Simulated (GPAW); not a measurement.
# 2H-MoSTe monolayer in an electric field, part 2 of 2

Wanted: the out-of-plane polarisability of 2H-MoSTe monolayer.

GPAW 26.7.0; GPAW, PAW setups; layer in a repeated cell with vacuum, relaxation of atoms and in-plane cell (the session's first sound run).

So far. Step 8 (Field on): The dipole is now -0.0483 e Å, against -0.079 in the run without a field.

## (9) Field on

Level of this step: GPAW, PAW setups; slab in vacuum (GPAW).

run.py

```python
import json
import numpy as np
from ase import Atoms
from gpaw import GPAW, PW
from gpaw.external import ConstantElectricField

slab = Atoms(
    ['Te', 'Mo', 'S'],
    positions=[
        [0.00000, 1.94141, 8.00000],
        [-0.00000, 0.00000, 9.89988],
        [0.00000, 1.94141, 11.37313]],
    cell=[[3.36262, -0.0, 0.0], [-1.68131, 2.91212, 0.0], [0.0, 0.0, 19.3731]],
    pbc=[True, True, False])

slab.calc = GPAW(mode=PW(400), xc='PBE', kpts={'size': (9, 9, 1), 'gamma': True},
                 occupations={'name': 'fermi-dirac', 'width': 0.05}, nbands='160%',
                 convergence={'density': 1e-05}, maxiter=200,
                 poissonsolver={'dipolelayer': 'xy'},
                 external=ConstantElectricField(0.2, [0, 0, 1]),
                 symmetry={'tolerance': 1e-3}, txt='slab.txt')
result = {}
energy = slab.get_potential_energy()
fermi = slab.calc.get_fermi_level()
v = slab.calc.get_electrostatic_potential().mean((0, 1)) - fermi
n = slab.calc.get_pseudo_density().mean((0, 1))
L = slab.cell[2, 2]
z = np.arange(len(v)) * L / len(v)
low, high = slab.positions[:, 2].min(), slab.positions[:, 2].max()
below, above = np.interp([low - 5.8, high + 5.8], z, v)
slopes = [np.interp(x, z, np.gradient(v, z)) for x in (low - 5.8, high + 5.8)]
eps = np.array([[slab.calc.get_eigenvalues(k, s) for k in range(len(slab.calc.get_ibz_k_points()))]
                for s in range(slab.calc.get_number_of_spins())]) - fermi
top, bottom = eps[eps < 0].max(), eps[eps > 0].min()
dipole = slab.get_dipole_moment()[2]
print(f'energy {energy:.4f} eV, Fermi level {fermi:.4f} eV, dipole {dipole:.5f} e A')
print(f'potential 5.8 A off the faces, from the Fermi level: lower {below:.4f} eV, upper {above:.4f} eV')
print(f'slope of the potential there: lower {slopes[0]:.5f}, upper {slopes[1]:.5f} eV/A')
print(f'nearest levels on the mesh: {top:.4f} and {bottom:.4f} eV')
print('magnetic moment', round(slab.get_magnetic_moment(), 3))
result.update(energy=energy, fermi=fermi, dipole=dipole, below=below, above=above, slopes=slopes, edges=[top, bottom],
              z=z.tolist(), v=v.tolist(), n=n.tolist(), positions=slab.positions.tolist(),
              forces=slab.get_forces(apply_constraint=False).tolist(), moments=slab.get_magnetic_moments().tolist())
json.dump(result, open('result.json', 'w'))
```

Run with:

```bash
> OMP_NUM_THREADS=1 OPENBLAS_NUM_THREADS=1 python run.py
```

The log of the run:

```text
energy -20.0711 eV, Fermi level -0.2020 eV, dipole -0.01742 e A
potential 5.8 A off the faces, from the Fermi level: lower 4.5097 eV, upper 4.8316 eV
slope of the potential there: lower -0.00000, upper -0.00003 eV/A
nearest levels on the mesh: -0.4875 and 0.5000 eV
magnetic moment 0.0
```

The job ended after 44 s (1 thread of Arm Neoverse V1, shared host; peak memory 0.25 GiB).

The dipole is now -0.0174 e Å, against -0.079 in the run without a field.

## (10) In a field

run.py, as its differences from that of step 9:

```diff
@@ -19,3 +19,3 @@
                  poissonsolver={'dipolelayer': 'xy'},
-                 external=ConstantElectricField(0.2, [0, 0, 1]),
+                 external=ConstantElectricField(0.3, [0, 0, 1]),
                  symmetry={'tolerance': 1e-3}, txt='slab.txt')
```

The log of the run:

```text
energy -20.0709 eV, Fermi level -0.2136 eV, dipole 0.01350 e A
potential 5.8 A off the faces, from the Fermi level: lower 4.8144 eV, upper 4.5650 eV
slope of the potential there: lower -0.00002, upper -0.00003 eV/A
nearest levels on the mesh: -0.4799 and 0.4948 eV
magnetic moment 0.0
```

The job ended after 46 s (1 thread; peak memory 0.25 GiB).

The dipole is now 0.0135 e Å, against -0.079 in the run without a field.

## (11) The series

The members are put on one axis.

This step: induced dipole against applied field (GPAW 26.7.0).

The dipole along the normal by field:

| field (V/Å) | dipole along the normal (e·Å) |
| --- | --- |
| -0.200 | -0.141 |
| -0.100 | -0.110 |
| -0.050 | -0.0945 |
| 0.000 | -0.0794 |
| 0.050 | -0.0637 |
| 0.100 | -0.0483 |
| 0.200 | -0.0174 |
| 0.300 | 0.0135 |

## (12) A changed run

One more run, with changed settings.

This step: GPAW, PAW setups; slab in vacuum (GPAW 26.7.0).

run.py, as its differences from that of step 10:

```diff
@@ -4,3 +4,2 @@
 from gpaw import GPAW, PW
-from gpaw.external import ConstantElectricField
 
@@ -16,6 +15,5 @@
 slab.calc = GPAW(mode=PW(400), xc='PBE', kpts={'size': (9, 9, 1), 'gamma': True},
-                 occupations={'name': 'fermi-dirac', 'width': 0.05}, nbands='160%',
-                 convergence={'density': 1e-05}, maxiter=200,
+                 occupations={'name': 'fermi-dirac', 'width': 0.05}, nbands='100%',
+                 convergence={'density': 1e-05}, maxiter=75,
                  poissonsolver={'dipolelayer': 'xy'},
-                 external=ConstantElectricField(0.3, [0, 0, 1]),
                  symmetry={'tolerance': 1e-3}, txt='slab.txt')
```

The log of the run:

```text
ValueError: zero-size array to reduction operation minimum which has no identity
```

Wall time 15 s (1 thread); peak memory 0.17 GiB.

The run ended with an error.

The program's message: “ValueError: zero-size array to reduction operation minimum which has no identity”

The change that led to it: nbands = "100 % of the filled bands".

## (13) What came out

| Property | Result |
| --- | --- |
| work function, upper and lower face (Fermi level placed in the gap by the smearing) | 5.368 and 3.906 eV |
| ionisation energy from the upper face (highest filled level on the mesh) | 5.87 eV |
| electron affinity from the upper face (lowest empty Kohn-Sham level on the mesh) | 4.86 eV |
| dipole along the normal | -0.0794 e Å |
| induced dipole per field | 0.308 e Å per V/Å |
| out-of-plane polarisability per area, α/(ε0 A) | 5.70 Å |

**Reading.** The field induces 0.308 e Å per V/Å, a polarisable thickness α/(ε0 A) of 5.70 Å beside 3.37 Å between the outermost nuclei. A perfect conductor would give the distance between its two image planes; a dielectric of thickness t gives t(1 - 1/ε). The two faces differ by 1.5 eV, the step that the slab's dipole makes (e p/(ε0 A) gives 1.5 eV), so the dipole layer is needed. The levels nearest the Fermi level on the mesh lie 1.01 eV apart, so the slab is gapped there: the smearing puts the Fermi level inside the gap, and from either face the ionisation energy is the work function plus 0.50 eV. Both are Kohn-Sham levels on the mesh, and semilocal gaps are too small, so the affinity tends to come out too large and the ionisation energy too small. The induced dipole is linear in the field over this range. With elements this heavy, spin-orbit coupling can move band edges by tenths of an eV. The relaxation of atoms and cell ran in a fully periodic cell without the dipole layer, so the atoms of this polar layer felt a small spurious field. The layer's cell and atoms come from the relaxation; spin-orbit coupling and temperature are left out.

[Logs are printed without paths, hosts, clocks, repeated set-up lines and the standing remarks that a program may print on its own settings, such as how far it seeks lower states.]

[Hosts, paths, dates, database ids (printed as entryN), source tags and the programs' standing remarks are cut or masked in the printed files.]
